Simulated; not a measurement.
# Quasiparticle gap of BiP (buckled honeycomb monolayer), part 2 of 2

Wanted: the gap of BiP (buckled honeycomb monolayer) with a many-body correction, and the time that it takes.

PBEsol, then G0W0 on it, plane waves, PAW. Known limits of the many-body steps: finite bands, screening cutoff and k mesh; no spin-orbit coupling in G0W0; screening cutoff under 40 eV in some runs; crude mesh.

So far. Step 3 (The PBEsol band structure): Over mesh and path the gap is 1.429 eV, from k = Γ to k = (0.300, 0.000, 0.000). The least direct gap found is 1.508 eV, at k = Γ. On the 6×6×1 mesh alone the same run gives 1.439 eV, so that mesh misses an edge of PBEsol: 1.439 − 1.429 = +0.010 eV.

In doubt: masses and optical values from hybrid runs of this build are listed as unsure (in some of the runs), which bears on the screening that GW takes from such a start.

### 4. G0W0 on the 6×6×1 mesh

G0W0 replaces the xc potential by a self-energy built once from the orbitals of the start. Levels are corrected in the window of bands that the input names, at points of the mesh.

This step: G0W0 on PBEsol, plane waves, PAW; PAW set soft_1.

File input.yaml:

```yaml
crystal:
  lattice:
    - [3.8173747469, 0.0, 0.0]
    - [-1.9086873734, 3.3059435066, 0.0]
    - [0.0, 0.0, 26.2]
  atoms:
    - { symbol: P, position: [0.3333333333, 0.6666666667, 0.4718319318] }
    - { symbol: Bi, position: [0.6666666667, 0.3333333333, 0.5281680682] }
  periodic: [true, true, false]
kpoints:
  mp_grid: { grid: [6, 6, 1] }
hamiltonian:
  xc: pbesol
  pseudopotentials: { kind: paw, paw: { folder: soft_1 }, xc_functional: pbe }
scf:
  occupations: { method: fixed }
  convergence: { dr2_threshold: 1.0e-10 }
gw:
  n_empty_bands: 641
  ecut_chi: 90.0
  qp_bands: [v2, c2]
  qp_kpoints: band_edges
  screening: { model: contour_deformation }
```

The run is started by

```sh
$ dft run input.yaml --threads 4 --pin off --max-ram 17510MiB --backend cpu --events-out ev --progress --plain --runs-dir out
```

Numbers of over 12 decimals in the logs are rounded to 6 here.

Log:

```text
[...]
Crystal: 2 atoms, lattice volume = 330.645 Å³
Basis set: ecut = 420 eV, 6459 PW (Γ)
Bands: 14, of which v1, the nominal top of the filled ones, is band 10 counted from 1 (9 counted from 0)
Symmetry: 6 space group operations
[...]
k-points: 7 of 36 (time reversal used)
[...]
SCF iter   1: F=—  HF=-12984.240135 eV  |F-HF|=—  |Δ(HF+E_count)|=         —  Δρ=1.36e-2  dr2=2.69e0  ethr=3.10e-3  ⟨swp⟩=7.9  Hψ=711  notcnv=0  defer=11
[...]
SCF iter  12: F=-12983.855561 eV  HF=-12983.855561 eV  |F-HF|=1.09e-11  |Δ(HF+E_count)|=  2.55e-11  Δρ=3.78e-8  dr2=2.33e-11  ethr=1.00e-12  ⟨swp⟩=2.0  Hψ=196  notcnv=0
SCF 1 converged in 12 iterations: F = -12983.855561 eV  dr2 = 2.33e-11
[...]
G₀W₀ screening: q 1/7
[... further progress lines ...]
SCF converged after 12 iterations
Free energy (F): -12983.855561 eV
[...]
Internal energy: -12983.855561 eV  (E = F + TS)
E sigma→0 (E₀):  -12983.855561 eV
Fermi energy:    -5.146236 eV
[...]
--- Band table (eV; the first three rows and the last of 7) ---
  k-point 0: bands = [... 6 lower, -12.2113, -5.6717, -5.1462, -5.1462, -3.6380, -1.5157, -1.5157, -0.9897]
  k-point 1: bands = [... 6 lower, -12.2254, -7.0698, -5.6882, -5.5538, -3.1407, -1.6062 (-1.6062°), -1.0693, -0.5148]
  k-point 2: bands = [... 6 lower, -12.8428, -8.4219, -6.4662, -5.9055, -3.7069, -1.6402, -0.8086, 0.3256]
  k-point 6: bands = [... 6 lower, -14.2204, -9.0409, -7.0376, -6.9424, -3.3568, -1.4357, -0.6863, 2.1033]
  ° read free of the cell's end (the report's vacuum.weakly_bound_levels)
--- G₀W₀: contour deformation, 7 samples at zero and on the imaginary axis and 2 off it, 36 q-points, 641 empty bands' worth ---
  eigenvalues of the whole cell's RPA ε∞ on this k-mesh (on a slab, of 1 + 4πα/V) = 1.1513, 4.3962, 4.3962; static W/v taken at q = 0 is 0.455111
  bands read: the sum over 651 bands ends inside a degenerate multiplet in 1 slot, whose members it reads at an even weight; the widest, k=0: bands 651 to 652 (counted from 1) at 1/2 each
  gw.qp_kpoints: band_edges: 7 of 7 stored k-points solved, in 1 pass; an edge of the gap read off the rows below is read off those points alone
    ik  band        ε_KS         Σx   Σc(E_QP)       V_xc       Z   E_QP_lin       E_QP  E_QP is
     0     9     -5.1462   -15.6630     0.7711   -14.4647  0.7025    -5.5810    -5.5733  root
     0    10     -5.1462   -15.6630     0.7711   -14.4647  0.7025    -5.5810    -5.5733  root
     0    11     -3.6380    -8.9847    -3.2510   -12.6641  0.7315    -3.2019    -3.2097  root
     0    12     -1.5157    -9.3259    -3.9318   -13.7473  0.6877    -1.0226    -1.0262  root
     1     9     -5.6882   -15.5541     0.9772   -14.1318  0.6994    -6.1425    -6.1333  root
     1    10     -5.5538   -13.6006     1.2177   -11.8030  0.6904    -6.1519    -6.1336  root
     1    11     -3.1407    -8.7288    -3.2812   -12.4247  0.7194    -2.7182    -2.7261  root
     1    12     -1.6062    -7.5904    -3.5917   -11.5421  0.7247    -1.2395    -1.2463  root
     2     9     -6.4662   -15.5786     1.3443   -13.7610  0.6898    -6.9518    -6.9394  root
     2    10     -5.9055   -14.6510     1.2456   -12.8824  0.6872    -6.4437    -6.4285  root
     2    11     -3.7069    -7.9725    -3.0354   -11.3365  0.7234    -3.3740    -3.3784  root
     2    12     -1.6402    -6.9029    -3.7932   -11.0410  0.7030    -1.2910    -1.2954  root
     3     9     -6.7775   -15.6044     1.4949   -13.6266  0.6852    -7.2732    -7.2604  root
     3    10     -6.6241   -14.4440     1.5352   -12.3819  0.6724    -7.1699    -7.1510  root
     3    11     -3.3918    -8.3340    -3.2852   -11.9778  0.7166    -3.0276    -3.0333  root
     3    12     -2.1734    -6.9671    -3.4742   -10.7654  0.7080    -1.8430    -1.8493  root
     4     9     -7.1045   -15.0993     1.4859   -13.1562  0.6781    -7.5738    -7.5617  root
     4    10     -5.5592   -14.4391     1.1864   -12.7090  0.6907    -6.1183    -6.1030  root
     4    11     -2.8194    -8.2279    -3.2417   -11.8251  0.7107    -2.4577    -2.4640  root
     4    12     -1.7057    -8.2607    -3.8180   -12.5044  0.7036    -1.2716    -1.2800  root
     5     9     -7.5771   -14.9929     1.9371   -12.5592  0.6597    -8.0820    -8.0737  root
     5    10     -6.2822   -14.8687     1.4288   -12.9177  0.6811    -6.8219    -6.8044  root
     5    11     -2.8659    -7.9315    -3.3080   -11.5794  0.7067    -2.5203    -2.5260  root
     5    12     -1.7986    -7.3565    -3.7268   -11.4539  0.6996    -1.4250    -1.4280  root
     6     9     -7.0376   -15.1183     1.9744   -12.6670  0.6421    -7.5360    -7.5145  root
     6    10     -6.9424   -15.0567     1.6033   -12.9192  0.6786    -7.4947    -7.4766  root
     6    11     -3.3568    -7.4131    -3.1825   -10.9353  0.7170    -3.0122    -3.0172  root
     6    12     -1.4357    -7.1348    -3.9177   -11.3693  0.6890    -1.1150    -1.1190  root
```

The job ended after 7.2 min (4 threads of Arm Neoverse V1, shared host; peak memory 7.3 GiB; 28 min of CPU time).

This step gave:

```
bands summed                                    : 651
plane waves in the screening matrix             : 587
q-points in the mesh                            : 36
G0W0 gap over the corrected points              : 2.195 eV
k of the valence top                            : 0, 0, 0
k of the conduction bottom                      : 0, 0.3333, 0
starting gap on the mesh                        : 1.439 eV
Z at the valence top                            : 0.7025
Z at the conduction bottom                      : 0.7234
least direct G0W0 gap over the corrected points : 2.364 eV
```

Over all 7 irreducible mesh points the G0W0 gap is 2.195 eV, from k = Γ to k = (0.000, 0.333, 0.000). The PBEsol gap of this run on the mesh is 1.439 eV. The two states that bound the G0W0 gap lie that far apart at the start, so the correction of the gap is 2.195 − 1.439 = +0.756 eV.

Labels follow the order of the start: v1 is the top filled band, c1 the lowest empty one; levels that stay degenerate share a row, the window can cut a multiplet, doubted levels are not marked in this list, bands outside the window were not corrected, and the list may be a part of the corrected levels. Levels before and after the correction, in eV, zero at the valence-band top of each column:

|  | conduction bottom | valence top |
| --- | --- | --- |
| Kohn-Sham | 1.44 | 0.00 |
| G0W0 | 2.19 | 0.00 |

```csv
,level,occupation,energy (eV)
Kohn-Sham,Γ v2-v1,2,0.000
Kohn-Sham,Γ c1,0,1.508
Kohn-Sham,Γ c2,0,3.631
Kohn-Sham,(0 0.333 0) v2,2,-1.320
Kohn-Sham,(0 0.333 0) v1,2,-0.759
Kohn-Sham,(0 0.333 0) c1,0,1.439
Kohn-Sham,(0 0.333 0) c2,0,3.506
G0W0,Γ v2-v1,2,0.000
G0W0,Γ c1,0,2.364
G0W0,Γ c2,0,4.547
G0W0,(0 0.333 0) v2,2,-1.366
G0W0,(0 0.333 0) v1,2,-0.855
G0W0,(0 0.333 0) c1,0,2.195
G0W0,(0 0.333 0) c2,0,4.278
```

The parts of the quasiparticle energy for the two states that bound the G0W0 gap, in eV on the run's own scale (QP = start + Σx + Σc − Vxc, with Σc at the quasiparticle energy):

```
             edge                      k  band   start       Σx      Σc      Vxc      Z      QP
      valence top                      Γ     9  −5.146  −15.663   0.771  −14.465  0.703  −5.573
conduction bottom  (0.000, 0.333, 0.000)    11  −3.707   −7.973  −3.035  −11.336  0.723  −3.378
```

### 5. Spin-orbit coupling

This run has two-component orbitals with spin-orbit coupling.

This step: DFT, PBEsol with spin-orbit coupling, plane waves, PAW; PAW set soft_1.

File input.yaml:

```yaml
crystal:
  lattice:
    - [3.8173747469, 0.0, 0.0]
    - [-1.9086873734, 3.3059435066, 0.0]
    - [0.0, 0.0, 26.2]
  atoms:
    - { symbol: P, position: [0.3333333333, 0.6666666667, 0.4718319318] }
    - { symbol: Bi, position: [0.6666666667, 0.3333333333, 0.5281680682] }
  periodic: [true, true, false]
kpoints:
  mp_grid: { grid: [9, 9, 1] }
  band_path:
    path:
      - [0, 0, 0]
      - [0.5, 0, 0]
      - [0.3333333333333, 0.3333333333333, 0]
      - [0, 0, 0]
    npoints: 10
hamiltonian:
  xc: pbesol
  pseudopotentials: { kind: paw_fr, paw: { folder: soft_1 }, xc_functional: pbe }
scf:
  occupations: { method: fixed }
  n_extra_bands: 8
magnetization:
  noncollinear: true
  spin_orbit: true
output:
  eigenvalues: true
  forces: true
  stress: true
  write_density: true
  write_potential: true
  elf: true
  volumetric_format: npy
```

Log:

```text
[...]
non-collinear run that drives no moment, with spin-orbit: no starting moment large enough to seed its density (crystal.atoms[].spin), no starting occupations that ask for one, no magnetisation constraint and no magnetic field, so the semilocal B_xc is pinned to zero
Crystal: 2 atoms, lattice volume = 330.645 Å³
Basis set: ecut = 420 eV, 6459 PW (Γ), exchange–correlation on 54×54×360 points (8 copies of the dense FFT grid, shifted against one another)
Bands: 28, of which v1, the nominal top of the filled ones, is band 20 counted from 1 (19 counted from 0)
Symmetry: 6 space group operations + 6 with time reversal
[...]
k-points: 12 of 81 (time reversal used)
Projection manifold: j_resolved (fully-relativistic pseudo-atomic orbitals)
[...]
SCF iter   1: F=—  HF=-13025.039918 eV  |F-HF|=—  |Δ(HF+E_count)|=         —  Δρ=1.24e-2  dr2=2.00e0  dr2_m=0.00e0 (ungated)  ethr=3.10e-3  |M|=0.00e0 ∫|m|=0.00e0 μB  |m|>n=0.0e0 m-floor=0.0e0 τ_xc=0.0e0  β_m=0.30  ⟨swp⟩=8.0  Hψ=1869  notcnv=0  defer=47
[...]
SCF iter   9: F=-13024.735462 eV  HF=-13024.735462 eV  |F-HF|=1.77e-8  |Δ(HF+E_count)|=   1.09e-7  Δρ=2.89e-6  dr2=3.14e-8  dr2_m=0.00e0 (ungated)  ethr=5.00e-10  |M|=0.00e0 ∫|m|=0.00e0 μB  |m|>n=0.0e0 m-floor=0.0e0 τ_xc=0.0e0  ⟨swp⟩=39.1  Hψ=5506  notcnv=0
SCF 1 converged in 9 iterations: F = -13024.735462 eV  dr2 = 3.14e-8
[...]
SCF converged after 9 iterations
Magnetization: |M| = 0.0000 μB,  M = (+0.0000, +0.0000, +0.0000) μB
Absolute magnetization: 0.0000 μB (∫|m|)
  site 0: m = (+0.0000, +0.0000, +0.0000) μB, |m| = 0.0000 μB  (R = 1.09 Å)
  site 1: m = (+0.0000, +0.0000, +0.0000) μB, |m| = 0.0000 μB  (R = 1.09 Å)
Free energy (F): -13024.735462 eV
[...]
Internal energy: -13024.735462 eV  (E = F + TS)
E sigma→0 (E₀):  -13024.735462 eV
Fermi energy:    -4.944385 eV
[...]
--- Forces (eV/Å), atoms counted from 1 ---
  atom   1  P     -0.00000000     0.00000000    -0.06176974
  atom   2  Bi     0.00000000    -0.00000000     0.06178048
  max |Σ_I F_I| component: 1.07e-5 eV/Å
--- 2D stress c σ (N/m, compression-positive) ---
        0.117960      -0.000000       0.000000
       -0.000000       0.117960       0.000000
        0.000000       0.000000       0.000000
  P = ½ c Tr σ = 0.1180 N/m
--- Band table (eV; the first three rows and the last of 12) ---
  k-point 0: bands = [... 16 lower, -5.2359, -5.2359, -4.9444, -4.9444, -3.6726, -3.6726, -2.1111 (-2.1111°), -2.1111 (-2.1111°), ... 4 higher]
  k-point 1: bands = [... 16 lower, -5.8126, -5.6146, -5.2795, -5.2614, -3.0884, -3.0706, -2.3158 (-2.3158°), -1.8251 (-1.8251°), ... 4 higher]
  k-point 2: bands = [... 16 lower, -6.3257, -5.9946, -5.4957, -5.3805, -3.6056, -3.3415, -1.9174 (-1.9174°), -1.2177 (-1.2177°), ... 4 higher]
  k-point 11: bands = [... 16 lower, -7.6208, -6.8785, -6.8290, -6.6902, -3.5744, -3.1195, -1.8071, -1.1767, ... 4 higher]
  ° read free of the cell's end (the report's vacuum.weakly_bound_levels)
```

The job ended after 21 s (4 threads; peak memory 1.1 GiB).

Numbers from this step:

| Property | Result |
| --- | --- |
| filled bands | 20 |
| gap | 1.065 eV |
| valence top at | Γ |
| conduction bottom at | k = (0.300, 0.000, 0.000) |
| least direct gap | 1.272 eV |
| cell height | 26.2 Å |
| thickness between outer atoms | 1.476 Å |
| ionisation potential (top face) | 4.270 eV |
| electron affinity (top face) | 3.205 eV |

Over mesh and path the gap is 1.065 eV, from k = Γ to k = (0.300, 0.000, 0.000). The least direct gap found is 1.272 eV, at k = Γ. On the 9×9×1 mesh alone the same run gives 1.070 eV, so that mesh misses an edge of PBEsol+SOC: 1.070 − 1.065 = +0.005 eV. PBEsol+SOC against PBEsol: 1.065 − 1.429 = −0.364 eV. The runs also differ in mesh (6×6×1 and 9×9×1), so how much of this comes from spin-orbit coupling alone is not known.

### 6. The runs together

Each gap is the least one over the points named; times are wall times on shared hosts, not benchmarks. A G0W0 time includes the run's own self-consistent start. Rows marked * are further runs, not shown as steps, whose inputs differ from the G0W0 step on the same start in the columns given; solver thresholds can differ too.

| level | mesh | files, cutoff | bands summed, screening | points | gap (eV) | valence top | conduction bottom | least direct gap (eV) | time |
| --- | --- | --- | --- | --- | --- | --- | --- | --- | --- |
| PBEsol | 6×6×1 | soft_1 PAW, 420 eV | - | mesh and path | 1.429 | Γ | (0.300, 0.000, 0.000) | 1.508 | 3.1 s |
| PBEsol+SOC | 9×9×1 | soft_1 PAW, 420 eV | - | mesh and path | 1.065 | Γ | (0.300, 0.000, 0.000) | 1.272 | 21 s |
| G0W0@PBEsol* | 6×6×1 | soft_1 PAW, 420 eV | 115, 27 eV | all 7 irreducible mesh points | 1.940 | Γ | (0.000, 0.333, 0.000) | 2.168 | 19 s |
| G0W0@PBEsol* | 6×6×1 | soft_1 PAW, 420 eV | 307, 54 eV | all 7 irreducible mesh points | 2.090 | Γ | (0.000, 0.333, 0.000) | 2.292 | 84 s |
| G0W0@PBEsol | 6×6×1 | soft_1 PAW, 420 eV | 651, 90 eV | all 7 irreducible mesh points | 2.195 | Γ | (0.000, 0.333, 0.000) | 2.364 | 7.2 min |
| G0W0@PBEsol* | 9×9×1 | soft_1 PAW, 420 eV | 307, 54 eV | 10 of 12 irreducible mesh points | 2.177 | Γ | (0.000, 0.333, 0.000) | 2.370 | 4.1 min |
| G0W0@PBEsol* | 3×3×1 | soft_1 PAW, 420 eV | 307, 54 eV | all 3 irreducible mesh points | 1.684 | Γ | (0.000, 0.333, 0.000) | 1.891 | 25 s |

### 7. Results

```
PBEsol gap over mesh and path                      : 1.429 eV, from k = Γ to k = (0.300, 0.000, 0.000)
G0W0@PBEsol gap over all 7 irreducible mesh points : 2.195 eV, from k = Γ to k = (0.000, 0.333, 0.000)
PBEsol+SOC gap over mesh and path                  : 1.065 eV
GW settings                                        : 6×6×1 mesh, 641 empty bands, screening to 90 eV, PAW set soft_1 files
known limits                                       : finite bands, screening cutoff and k mesh; no spin-orbit coupling in G0W0; screening cutoff under 40 eV in some runs; crude mesh
```

What this shows: Over all 7 irreducible mesh points the G0W0 gap is 2.195 eV, from k = Γ to k = (0.000, 0.333, 0.000). The PBEsol gap of this run on the mesh is 1.439 eV. The two states that bound the G0W0 gap lie that far apart at the start, so the correction of the gap is 2.195 − 1.439 = +0.756 eV. The valence state moves by −5.573 − (−5.146) = −0.427 eV and the conduction state by −3.378 − (−3.707) = +0.329 eV, on the run's own scale; with 115 bands the edge states move by +0.171 and +0.671 eV, so the split between the edges depends on the bands and cutoff. Over mesh and path, PBEsol puts the conduction bottom at k = (0.300, 0.000, 0.000), where no G0W0 correction was computed. The G0W0 gap over the whole zone is therefore not known from this run; at its settings it can only be equal to or under the 2.195 eV found, and no correction is carried over from another point. For the start itself the gap is 1.429 eV over mesh and path and 1.439 eV on the mesh of the G0W0 run. From 115 bands and 27 eV to 651 bands and 90 eV the gap moves by 2.195 − 1.940 = +0.255 eV (rung by rung 1.940, 2.090, 2.195 eV); bands and screening cutoff rise together, so their parts are not told apart. A line in one over the bands through the two highest rungs gives 2.195 + (2.195 − 2.090) × 307 / (651 − 307) = 2.289 eV, and through the pair below 2.090 + (2.090 − 1.940) × 115 / (307 − 115) = 2.180 eV. The two differ by 0.109 eV, not under the 0.030 eV asked, so the law does not hold well over these rungs and the limit is not known. With the 9×9×1 mesh in place of the 6×6×1 mesh and all else as in the G0W0@PBEsol row with 307 bands, the gap differs by 2.177 − 2.090 = +0.087 eV, and that of the start by 1.445 − 1.439 = +0.006 eV. With the 3×3×1 mesh in place of the 6×6×1 mesh and all else as in the G0W0@PBEsol row with 307 bands, the gap differs by 1.684 − 2.090 = −0.406 eV, and that of the start by 1.377 − 1.439 = −0.062 eV. G0W0 on other starts in this series, not shown as steps and not all at these settings: 2.504 eV on HSE06 (6×6×1, soft_1 PAW, 307 bands, 54 eV). PBEsol+SOC against PBEsol: 1.065 − 1.429 = −0.364 eV. The runs also differ in mesh (6×6×1 and 9×9×1), so how much of this comes from spin-orbit coupling alone is not known. What spin-orbit coupling does to the G0W0 levels was not computed, so no sum with the G0W0 gap is formed. The G0W0 runs are scalar-relativistic. G0W0 is shown with one set of atomic data (soft_1 PAW), so the error from the files is not known here. A screening cutoff under 40 eV is crude: G0W0@PBEsol with 115 bands at 27 eV. The 3×3×1 mesh is crude for this cell: the images of its supercell lie only 11 Å apart. Failed or unusable runs on PBEsol in this series, left out of the table: G0W0@PBEsol (6×6×1 mesh, soft_1 PAW files, 420 eV, 1177 empty bands) reached its time limit after 25 min.

[Paths, hosts, dates, memory and timing lines, banners, echoed tables and standing remarks are left out of the program output.]

[Logs are printed without paths, hosts, clocks, repeated set-up lines and the standing remarks that a program may print on its own settings, such as how far it seeks lower states.]

[Runs of the session that timed out or met a known fault of the program may be left out.]

[Cells called generated may have been cut or substituted from an entry of the Crystallography Open Database or the Materials Project.]

[Hosts, paths, dates, database ids (printed as entryN), source tags and the programs' standing remarks are cut or masked in the printed files.]
